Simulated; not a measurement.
**Collinear magnetic orders of free-standing square Co monolayer**

Does free-standing square Co monolayer prefer parallel or opposed moments?

Main program and level: unnamed code; LDA; plane-wave spin-polarised DFT, collinear, PAW, relaxation of atoms; PAW set soft_1.

## 1. Starting point

The cell holds 1 atom: 1 Co. Cell: a = 2.800 Å, b = 2.800 Å, c = 14.000 Å, α = 90.0°, β = 90.0°, γ = 90.0°. model lattice. Vacuum lies along c.

## 2. Coarse relaxation

Contents of input.yaml:

```yaml
crystal:
  lattice:
    - [2.8, 0.0, 0.0]
    - [0.0, 2.8, 0.0]
    - [0.0, 0.0, 14.0]
  atoms:
    - { symbol: Co, position: [0.0, 0.0, 0.5], spin: 2.0 }
magnetization:
  spin_polarized: true
kpoints:
  mp_grid: { grid: [8, 8, 1] }
hamiltonian:
  xc: lda
  pseudopotentials: { kind: paw, paw: { folder: soft_1 }, xc_functional: pbe }
scf:
  occupations: { method: fermi_dirac, width: 0.05 }
  lower_state_search: "off"
relax:
  adjacent_minimum: "off"
  f_tol: 0.05
  max_steps: 40
```

Started as:

```
$ dft run input.yaml --threads 4 --pin off --max-ram 8192MiB --backend cpu --events-out ev --progress --plain --runs-dir out
```

Numbers of over 12 decimals in the logs are rounded to 6 here.

The program printed:

```text
Engine: dft, x86_64-unknown-linux-gnu
Pseudopotentials: kind: paw
Pseudopotential: Co, paw, valence charge 17, recommended cutoff 420 eV (normal), soft_1/Co.paw
Functional definition: SPW92
  exchange = slater_x
  correlation = pw_c
Crystal: 1 atoms, lattice volume = 109.760 Å³
Basis set: ecut = 420 eV, 2171 PW (Γ)
Bands: 14, of which v1, the nominal top of the filled ones, is band 9 counted from 1 (8 counted from 0)
Symmetry: 16 space group operations
Space group: P4/mmm (ITA 123), of the structure as read, at distance tolerance 4.8e-5 Å
Magnetic group: BNS 123.339 (UNI 999), of the structure as read, at distance tolerance 4.8e-5 Å
k-points: 15 of 64
Non-local potential: Co, projectors of the file, l = 0: 3, l = 1: 2, l = 2: 3, l = 3: 1
PAW form: soft (Blöchl's): semilocal exchange-correlation on the pseudo side does not see the compensation charge
PAW frozen core: Co, regenerated for the run's functional, and the local potential with it (the file was generated under x = pbe(κ = 0.804, μ = 0.219515), c = pbe(β = 0.066725))
PAW one-centre angular grid: Co, 590 points (default); XC on 64 Gauss nodes
Initial density: superposition of atomic densities (neutral atoms: chi_scale 0, normalization atom)
Starting moments: Σ|m| = 2 μB on 1 of 1 site
Initial wavefunctions: pseudopotential atomic-orbital guess
Functional: x = slater, c = lda
SCF iter   1: F=—  HF=-5059.745812 eV  |F-HF|=—  |Δ(HF+E_count)|=         —  Δρ=4.20e-2 (↑3.60e-2 ↓4.20e-2)  dr2=4.98e0  dr2_m=3.94e-2  M=1.763 μB ∫|m|=1.784 μB  β_m=0.30  ethr=3.10e-3  ⟨swp⟩=5.6  Hψ=2348  notcnv=0
preconditioner: auto → LDOS  [metal: Δε(μ)=0.030 eV  Ē_g=7.796 eV  σ=0.050 eV  W_gap=0.15  n_scr=8 (ndim 8)  ℏωp=10.6 eV  f_vac=0.695  D(μ)=5.31/eV (n_scr^D=48)]
spin=Collinear: LDOS preconditioning applied to the charge; magnetization (m = ρ↑ − ρ↓) channel mixes plain (no charge-response kernel on spin).
SCF iter   2: F=—  HF=-5059.365419 eV  |F-HF|=—  |Δ(HF+E_count)|=   3.80e-1  Δρ=2.52e-2 (↑2.52e-2 ↓1.62e-2)  dr2=1.71e0  dr2_m=3.16e-2  M=1.902 μB ∫|m|=1.922 μB  β_m=1.00  ethr=3.10e-3  ⟨swp⟩=2.5  Hψ=922  notcnv=0  defer=14
SCF iter   3: F=—  HF=-5059.178014 eV  |F-HF|=—  |Δ(HF+E_count)|=   1.87e-1  Δρ=1.55e-2 (↑1.55e-2 ↓5.49e-3)  dr2=3.03e-1  dr2_m=9.14e-2  M=2.107 μB ∫|m|=2.119 μB  β_m=1.00  ethr=3.10e-3  ⟨swp⟩=2.4  Hψ=644  notcnv=0  defer=14
SCF iter   4: F=—  HF=-5059.097350 eV  |F-HF|=—  |Δ(HF+E_count)|=   8.07e-2  Δρ=4.17e-3 (↑4.13e-3 ↓4.17e-3)  dr2=2.07e-2  dr2_m=1.24e-2  M=2.156 μB ∫|m|=2.183 μB  β_m=1.00  ethr=1.78e-3  ⟨swp⟩=2.3  Hψ=663  notcnv=0  defer=14
SCF iter   5: F=—  HF=-5059.116144 eV  |F-HF|=—  |Δ(HF+E_count)|=   1.88e-2  Δρ=4.01e-3 (↑1.72e-3 ↓4.01e-3)  dr2=2.09e-2  dr2_m=2.25e-3  M=2.156 μB ∫|m|=2.211 μB  β_m=0.30  ethr=1.22e-4  ⟨swp⟩=2.4  Hψ=677  notcnv=0  defer=14
Mixer restart at iter 5: flushing history
spin-set hold released at iteration 5 (site moments contracting): the magnetisation degrees of freedom join the quasi-Newton model from the next iteration; the mixer history was flushed
SCF iter   6: F=—  HF=-5059.138324 eV  |F-HF|=—  |Δ(HF+E_count)|=   2.22e-2  Δρ=3.98e-3 (↑1.33e-3 ↓3.98e-3)  dr2=2.00e-2  dr2_m=2.36e-3  M=2.156 μB ∫|m|=2.220 μB  β_m=0.65  ethr=1.22e-4  ⟨swp⟩=2.0  Hψ=498  notcnv=0  defer=14
SCF iter   7: F=—  HF=-5059.158193 eV  |F-HF|=—  |Δ(HF+E_count)|=   1.99e-2  Δρ=1.03e-3 (↑1.03e-3 ↓7.34e-4)  dr2=1.75e-3  dr2_m=7.84e-5  M=2.156 μB ∫|m|=2.235 μB  β_m=0.65  ethr=1.18e-4  ⟨swp⟩=2.0  Hψ=760  notcnv=0  defer=14
SCF iter   8: F=—  HF=-5059.159047 eV  |F-HF|=—  |Δ(HF+E_count)|=   8.54e-4  Δρ=1.30e-3 (↑7.10e-4 ↓1.30e-3)  dr2=3.67e-3  dr2_m=1.00e-4  M=2.156 μB ∫|m|=2.240 μB  β_m=0.65  ethr=1.03e-5  ⟨swp⟩=2.1  Hψ=902  notcnv=0  defer=11
SCF iter   9: F=—  HF=-5059.158676 eV  |F-HF|=—  |Δ(HF+E_count)|=   3.71e-4  Δρ=3.28e-4 (↑3.28e-4 ↓2.14e-4)  dr2=3.28e-4  dr2_m=5.11e-6  M=2.156 μB ∫|m|=2.236 μB  β_m=0.74  ethr=1.03e-5  ⟨swp⟩=2.0  Hψ=613  notcnv=0  defer=11
SCF iter  10: F=—  HF=-5059.158683 eV  |F-HF|=—  |Δ(HF+E_count)|=   7.92e-6  Δρ=1.15e-4 (↑1.15e-4 ↓3.38e-5)  dr2=1.28e-5  dr2_m=4.47e-6  M=2.156 μB ∫|m|=2.233 μB  β_m=0.87  ethr=1.93e-6  ⟨swp⟩=1.8  Hψ=516  notcnv=0  defer=11
SCF iter  11: F=—  HF=-5059.158694 eV  |F-HF|=—  |Δ(HF+E_count)|=   1.03e-5  Δρ=2.81e-5 (↑9.84e-6 ↓2.81e-5)  dr2=7.35e-7  dr2_m=1.36e-7  M=2.156 μB ∫|m|=2.233 μB  β_m=0.85  ethr=7.50e-8  ⟨swp⟩=1.8  Hψ=530  notcnv=0  defer=11
iter 12 did not close the SCF: its close was put off for the exchange–correlation potential of the local minority spin (scf_convergence_deferred on its scf_iter line)
SCF iter  12: F=-5059.158694 eV  HF=-5059.158694 eV  |F-HF|=2.66e-8  |Δ(HF+E_count)|=   4.61e-8  Δρ=4.11e-6 (↑9.62e-7 ↓4.11e-6)  dr2=4.74e-9  dr2_m=5.13e-9  M=2.156 μB ∫|m|=2.233 μB  β_m=0.92  ethr=5.88e-10  ⟨swp⟩=3.2  Hψ=1478  notcnv=0
iter 13 did not close the SCF: its close was put off for an unfilled level that stood over its bar (scf_convergence_deferred on its scf_iter line)
SCF iter  13: F=-5059.158694 eV  HF=-5059.158694 eV  |F-HF|=1.84e-9  |Δ(HF+E_count)|=   2.15e-8  Δρ=2.23e-6 (↑6.55e-7 ↓2.23e-6)  dr2=4.11e-9  dr2_m=9.95e-10  M=2.156 μB ∫|m|=2.233 μB  β_m=0.96  ethr=2.79e-11  ⟨swp⟩=1.5  Hψ=1165  notcnv=0
iter 14 did not close the SCF: its close was put off for an unfilled level that stood over its bar (scf_convergence_deferred on its scf_iter line)
SCF iter  14: F=-5059.158694 eV  HF=-5059.158694 eV  |F-HF|=8.70e-10  |Δ(HF+E_count)|=  1.76e-10  Δρ=4.34e-7 (↑1.99e-7 ↓4.34e-7)  dr2=2.47e-10  dr2_m=2.73e-11  M=2.156 μB ∫|m|=2.233 μB  β_m=0.98  ethr=2.42e-11  ⟨swp⟩=1.8  Hψ=1098  notcnv=0
SCF iter  15: F=-5059.158694 eV  HF=-5059.158694 eV  |F-HF|=7.64e-11  |Δ(HF+E_count)|=   1.07e-9  Δρ=1.15e-7 (↑6.22e-8 ↓1.15e-7)  dr2=2.24e-11  dr2_m=9.16e-13  M=2.156 μB ∫|m|=2.233 μB  ethr=1.45e-12  ⟨swp⟩=1.0  Hψ=1079  notcnv=0
SCF 1 converged in 15 iterations: F = -5059.158694 eV  dr2 = 2.24e-11
[...]
relax step   1: F+E_penalty+E_count = -5059.15869370 eV  Δ(F+E_penalty+E_count) = +0.000e0 eV  max|allowed force component| = 0.000e0 eV/Å  Δτ_max = 0.0000 Å  (15 SCF iters, accepted)
SCF converged after 15 iterations
Magnetization: 2.1562 μB (9.5781 up, 7.4219 down)
Absolute magnetization: 2.2325 μB (∫|ρ↑−ρ↓|, with the PAW one-centre terms)
Spin contamination: 0.0347 ħ² per cell (⟨S²⟩ above its minimum at these occupations)
Per-site moments (μB) at R_I (Å): [(2.165827, 1.155)]
Free energy (F): -5059.158694 eV
Harris-Foulkes:  -5059.158694 eV  (|F-HF|=7.64e-11)
Internal energy: -5059.128817 eV  (E = F + TS)
E sigma→0 (E₀):  -5059.143755 eV
Entropy (-TS):   -0.029877 eV (-29.877 meV/atom)
Fermi energy:    -2.507939 eV
--- Per-component energies (eV) ---
  E_band       = -590.575294
  E_kinetic    = 285.456221
  E_local      = -9719.920506  (includes V_loc(G=0)·N_el)
  E_nonlocal   = 444.092392
  E_hartree    = 4536.146983
  E_xc         = -85.490403
  E_vxc        = -110.360031  (∫ρ·V_xc dr)
  E_paw        = -1512.440170  (= ΣΔE_a)
  E_vpaw       = -562.137643  (= ΣTr[D̂ρ^β])
  E_aug_tail   = -0.000032  (compensation charges beyond the density's cutoff)
  E_ewald      = 992.608447
  E_core_change = 0.418251  (= ΣΔE_core)
  E_smearing   = -0.029877  (= −TS)
  E_closure    = 0.000000  (closes the sum)
  Σ components = -5059.158694   (vs F -5059.158694, Δ=0.00e0)
--- Forces (eV/Å), atoms counted from 1 ---
  atom   1  Co     0.00000000     0.00000000     0.00000000
  max |Σ_I F_I| component: 9.86e-32 eV/Å
--- Relaxed structure (1 steps of the walk, 1 accepted, 0 SCFs on fresh bases) ---
  F+E_penalty+E_count = -5059.15869370 eV   max|allowed force component| = 0.000e0 eV/Å
  atoms:
    - { symbol: Co, position: [0.0, 0.0, 0.500000] }
```

It took 1.4 s on 4 threads of AMD EPYC 9B45 (Zen 5), shared host; peak memory 0.38 GiB.

The forces vanish from the start, and no atom moves.

## 3. Relaxation

Against step 2, at the same geometry, the k-mesh and the force threshold change.

Edit input.yaml of step 2 so:

```diff
@@ -10,3 +10,3 @@
 kpoints:
-  mp_grid: { grid: [8, 8, 1] }
+  mp_grid: { grid: [12, 12, 1] }
 hamiltonian:
@@ -19,3 +19,3 @@
   adjacent_minimum: "off"
-  f_tol: 0.05
-  max_steps: 40
+  f_tol: 0.01
+  max_steps: 60
```

The program printed:

```text
[...]
Crystal: 1 atoms, lattice volume = 109.760 Å³
Basis set: ecut = 420 eV, 2171 PW (Γ)
Bands: 14, of which v1, the nominal top of the filled ones, is band 9 counted from 1 (8 counted from 0)
Symmetry: 16 space group operations
[...]
k-points: 28 of 144
[...]
Starting moments: Σ|m| = 2 μB on 1 of 1 site
[...]
SCF iter   1: F=—  HF=-5059.741265 eV  |F-HF|=—  |Δ(HF+E_count)|=         —  Δρ=3.94e-2 (↑3.63e-2 ↓3.94e-2)  dr2=4.70e0  dr2_m=3.11e-2  M=1.835 μB ∫|m|=1.838 μB  β_m=0.30  ethr=3.10e-3  ⟨swp⟩=5.6  Hψ=4374  notcnv=0
[...]
SCF iter  15: F=-5059.154282 eV  HF=-5059.154282 eV  |F-HF|=9.09e-13  |Δ(HF+E_count)|=  2.96e-10  Δρ=2.84e-7 (↑3.74e-8 ↓2.84e-7)  dr2=3.28e-11  dr2_m=2.30e-11  M=2.134 μB ∫|m|=2.219 μB  ethr=5.53e-12  ⟨swp⟩=1.2  Hψ=2008  notcnv=0
SCF 1 converged in 15 iterations: F = -5059.154282 eV  dr2 = 3.28e-11
[...]
relax step   1: F+E_penalty+E_count = -5059.15428209 eV  Δ(F+E_penalty+E_count) = +0.000e0 eV  max|allowed force component| = 0.000e0 eV/Å  Δτ_max = 0.0000 Å  (15 SCF iters, accepted)
SCF converged after 15 iterations
Magnetization: 2.1340 μB (9.5670 up, 7.4330 down)
Absolute magnetization: 2.2186 μB (∫|ρ↑−ρ↓|, with the PAW one-centre terms)
[...]
Per-site moments (μB) at R_I (Å): [(2.148997, 1.155)]
Free energy (F): -5059.154282 eV
[...]
Internal energy: -5059.123664 eV  (E = F + TS)
E sigma→0 (E₀):  -5059.138973 eV
Entropy (-TS):   -0.030618 eV (-30.618 meV/atom)
Fermi energy:    -2.487542 eV
[...]
--- Relaxed structure (1 steps of the walk, 1 accepted, 0 SCFs on fresh bases) ---
  F+E_penalty+E_count = -5059.15428209 eV   max|allowed force component| = 0.000e0 eV/Å
  atoms:
    - { symbol: Co, position: [0.0, 0.0, 0.500000] }
```

The job ended after 0.93 s (4 threads; peak memory 0.41 GiB).

The forces vanish from the start, and no atom moves.

## 4. Run 1 (ferro +)

A self-consistent run from these starting moments shows which magnetic state they lead to.

All moments start parallel, the simplest order.

Edit input.yaml of step 3 so:

```diff
@@ -17,5 +17,6 @@
   lower_state_search: "off"
-relax:
-  adjacent_minimum: "off"
-  f_tol: 0.01
-  max_steps: 60
+checkpoint:
+  write: ground.run
+  compress: false
+  write_wavefunctions: false
+  write_every: 100000
```

The program printed:

```text
[...]
Crystal: 1 atoms, lattice volume = 109.760 Å³
Basis set: ecut = 420 eV, 2171 PW (Γ)
Bands: 14, of which v1, the nominal top of the filled ones, is band 9 counted from 1 (8 counted from 0)
Symmetry: 16 space group operations
[...]
k-points: 28 of 144
[...]
Starting moments: Σ|m| = 2 μB on 1 of 1 site
[...]
SCF iter   1: F=—  HF=-5059.741265 eV  |F-HF|=—  |Δ(HF+E_count)|=         —  Δρ=3.94e-2 (↑3.63e-2 ↓3.94e-2)  dr2=4.70e0  dr2_m=3.11e-2  M=1.835 μB ∫|m|=1.838 μB  β_m=0.30  ethr=3.10e-3  ⟨swp⟩=5.6  Hψ=4374  notcnv=0
[...]
SCF iter  15: F=-5059.154282 eV  HF=-5059.154282 eV  |F-HF|=7.28e-12  |Δ(HF+E_count)|=  3.19e-10  Δρ=2.74e-7 (↑4.60e-8 ↓2.74e-7)  dr2=2.60e-11  dr2_m=2.29e-11  M=2.134 μB ∫|m|=2.219 μB  ethr=4.90e-12  ⟨swp⟩=1.0  Hψ=1998  notcnv=0
SCF 1 converged in 15 iterations: F = -5059.154282 eV  dr2 = 2.60e-11
[...]
SCF converged after 15 iterations
an eigenvalue changed by more than its tolerance at an iteration that met the thresholds in force, so the SCF went on 1 time: the last check found none over its tolerance
Magnetization: 2.1340 μB (9.5670 up, 7.4330 down)
Absolute magnetization: 2.2186 μB (∫|ρ↑−ρ↓|, with the PAW one-centre terms)
[...]
Per-site moments (μB) at R_I (Å): [(2.148997, 1.155)]
Free energy (F): -5059.154282 eV
[...]
Internal energy: -5059.123664 eV  (E = F + TS)
E sigma→0 (E₀):  -5059.138973 eV
Entropy (-TS):   -0.030618 eV (-30.618 meV/atom)
Fermi energy:    -2.487542 eV
[...]
```

The job ended after 0.87 s (4 threads; peak memory 0.4 GiB; 2.6 s of CPU time).

Site moment by atom:

```csv
atom,site moment (μB)
Co1,2.15
```

The run ends ferromagnetic, with moments up to 2.15 μB.

## 5. Start 2: antiferro q=(1/2,1/2,0) +−

Wavevectors q are in fractions of the reciprocal vectors of the first cell as typed.

Now an order with opposed moments, at the same cutoff and smearing.

The cell is doubled to 2 atoms to hold this order.

input.yaml, the sections that differ from step 4:

```yaml
crystal:
  lattice:
    - [5.6, 0.0, 0.0]
    - [2.8, 2.8, 0.0]
    - [0.0, 0.0, 14.0]
  atoms:
    - { symbol: Co, position: [0.0, 0.0, 0.5], spin: 2.0 }
    - { symbol: Co, position: [0.5, 0.0, 0.5], spin: -2.0 }
kpoints:
  mp_grid: { grid: [6, 12, 1] }
# magnetization, hamiltonian, scf, checkpoint: as in step 4
```

The program printed:

```text
[...]
Crystal: 2 atoms, lattice volume = 219.520 Å³
Basis set: ecut = 420 eV, 4319 PW (Γ)
Bands: 23, of which v1, the nominal top of the filled ones, is band 17 counted from 1 (16 counted from 0)
Symmetry: 16 space group operations
[...]
k-points: 16 of 72
[...]
Starting moments: Σ|m| = 4 μB on 2 of 2 sites
Starting magnetic order: antiferromagnet; a translation exchanges its spin sublattices: spin-degenerate at every k-point
[...]
SCF iter   1: F=—  HF=-10118.979423 eV  |F-HF|=—  |Δ(HF+E_count)|=         —  Δρ=4.43e-2 (↑4.43e-2 ↓4.43e-2)  dr2=1.17e1  dr2_m=3.73e-1  M=0.000 μB ∫|m|=3.437 μB  β_m=0.30  ethr=3.10e-3  ⟨swp⟩=6.6  Hψ=1783  notcnv=0
[...]
SCF iter  20: F=-10117.636321 eV  HF=-10117.636321 eV  |F-HF|=1.82e-12  |Δ(HF+E_count)|=   1.07e-8  Δρ=1.78e-7 (↑1.78e-7 ↓1.78e-7)  dr2=5.03e-11  dr2_m=2.69e-11  M=0.000 μB ∫|m|=4.273 μB  ethr=3.64e-12  ⟨swp⟩=1.0  Hψ=877  notcnv=0
SCF 1 converged in 20 iterations: F = -10117.636321 eV  dr2 = 5.03e-11
[...]
SCF converged after 20 iterations
[...]
Magnetization: 0.0000 μB (17.0000 up, 17.0000 down)
Absolute magnetization: 4.2725 μB (∫|ρ↑−ρ↓|, with the PAW one-centre terms)
[...]
Per-site moments (μB) at R_I (Å): [(2.014905, 1.155), (-2.014905, 1.155)]
Free energy (F): -10117.636321 eV
[...]
Internal energy: -10117.516432 eV  (E = F + TS)
E sigma→0 (E₀):  -10117.576377 eV
Entropy (-TS):   -0.119889 eV (-59.944 meV/atom)
Fermi energy:    -2.302551 eV
[...]
```

The job ended after 1.1 s (4 threads; peak memory 0.54 GiB).

Site moment by atom:

```csv
atom,site moment (μB)
Co1,2.01
Co2,-2.01
```

The run ends antiferromagnetic, with moments up to 2.01 μB, 336 meV an atom above the first run in free energy.

## 6. Order 3, typed as antiferro q=(0,1/2,0) +−

The density is converged from the given moments; the state reached depends on that start.

The cell is doubled to 2 atoms to hold this order.

This run holds the same structure in another cell (a 5.600 → 2.800 Å, b 3.960 → 5.600 Å, γ 45.0 → 90.0°).

input.yaml, the sections that differ from step 5:

```yaml
crystal:
  lattice:
    - [2.8, 0.0, 0.0]
    - [0.0, 5.6, 0.0]
    - [0.0, 0.0, 14.0]
  atoms:
    - { symbol: Co, position: [0.0, 0.0, 0.5], spin: 2.0 }
    - { symbol: Co, position: [0.0, 0.5, 0.5], spin: -2.0 }
kpoints:
  mp_grid: { grid: [12, 6, 1] }
# magnetization, hamiltonian, scf, checkpoint: as in step 5
```

The program printed:

```text
[...]
Crystal: 2 atoms, lattice volume = 219.520 Å³
Basis set: ecut = 420 eV, 4317 PW (Γ)
Bands: 23, of which v1, the nominal top of the filled ones, is band 17 counted from 1 (16 counted from 0)
Symmetry: 8 space group operations
[...]
k-points: 28 of 72
[...]
Starting moments: Σ|m| = 4 μB on 2 of 2 sites
[...]
Magnetization: 0.0000 μB (17.0000 up, 17.0000 down)
Absolute magnetization: 4.2884 μB (∫|ρ↑−ρ↓|, with the PAW one-centre terms)
[...]
Per-site moments (μB) at R_I (Å): [(2.075542, 1.155), (-2.075542, 1.155)]
Free energy (F): -10117.937104 eV
[...]
Internal energy: -10117.826572 eV  (E = F + TS)
E sigma→0 (E₀):  -10117.881838 eV
Entropy (-TS):   -0.110531 eV (-55.266 meV/atom)
Fermi energy:    -2.423889 eV
[...]
[key lines of the parts left out:]
SCF converged after 18 iterations
```

It took 2.1 s on 4 threads; peak memory 0.61 GiB; 6.3 s of CPU time.

Site moment by atom:

```csv
atom,site moment (μB)
Co1,2.08
Co2,-2.08
```

The run ends antiferromagnetic, with moments up to 2.08 μB, 186 meV an atom above the first run in free energy.

## 7. Energies of the orders

Lowest of the starts tried; no proof of the ground state. Ranking, by row:

```csv
typed order,final state,order kept,energy over the lowest (meV an atom),energy (meV a magnetic atom),largest moment (μB),net moment (μB a cell),atoms
ferro +,ferromagnetic,yes,0,0,2.149,2.134,1
"antiferro q=(0,1/2,0) +-",antiferromagnetic,yes,185.7,185.7,2.076,0,2
"antiferro q=(1/2,1/2,0) +-",antiferromagnetic,yes,336.1,336.1,2.015,0,2
```

## 8. Against a Heisenberg model

Couplings from a run on the lowest state (constrained moments), for some of the shells:

```csv
pair,distance (Å),mean J (meV),range within the shell (meV)
Co–Co,2.80,31.6,0
Co–Co,3.96,2.44,0
```

With E = −Σ J e·e over ordered pairs, summed pair by pair out to 5.60 Å, the orders cost (meV a magnetic atom):

```csv
typed order,self-consistent,from the couplings
ferro +,0.0,0.0
"antiferro q=(0,1/2,0) +-",185.7,145.8
"antiferro q=(1/2,1/2,0) +-",336.1,252.6
```

## 9. Summary of results

```
lowest state found                : ferromagnetic (typed ferro +)
largest site moment in that state : 2.15 μB
net moment a cell in that state   : 2.13 μB
next state                        : antiferromagnetic, 186 meV a magnetic atom higher
```

Of the runs that finished, the ferromagnetic state from the start «ferro +» lies lowest, with moments up to 2.15 μB, 186 meV a magnetic atom below the next, an antiferromagnetic state. The couplings rank the orders as the self-consistent runs do; the largest miss is 83.6 meV, on an order at 336 meV.

To bear in mind: Only free energies at a smearing of 0.05 eV are compared; with states at the Fermi level the differences shift at zero width. Only the starts of this study were tried, which is no proof of the ground state: further patterns and wavevectors are not in the ranking. The program's own search for lower states was off in the run that this rests on.

[Logs and program files are shortened in this print: banners, set-up blocks, solver, clock and traceback lines can be left out without a mark of their own.]

[Logs are printed without paths, hosts, clocks, repeated set-up lines and the standing remarks that a program may print on its own settings, such as how far it seeks lower states.]

[Hosts, paths, dates, database ids (printed as entryN), source tags and the programs' standing remarks are cut or masked in the printed files.]

[Where a cell is said to come from a database of computed structures, the database is the Materials Project.]
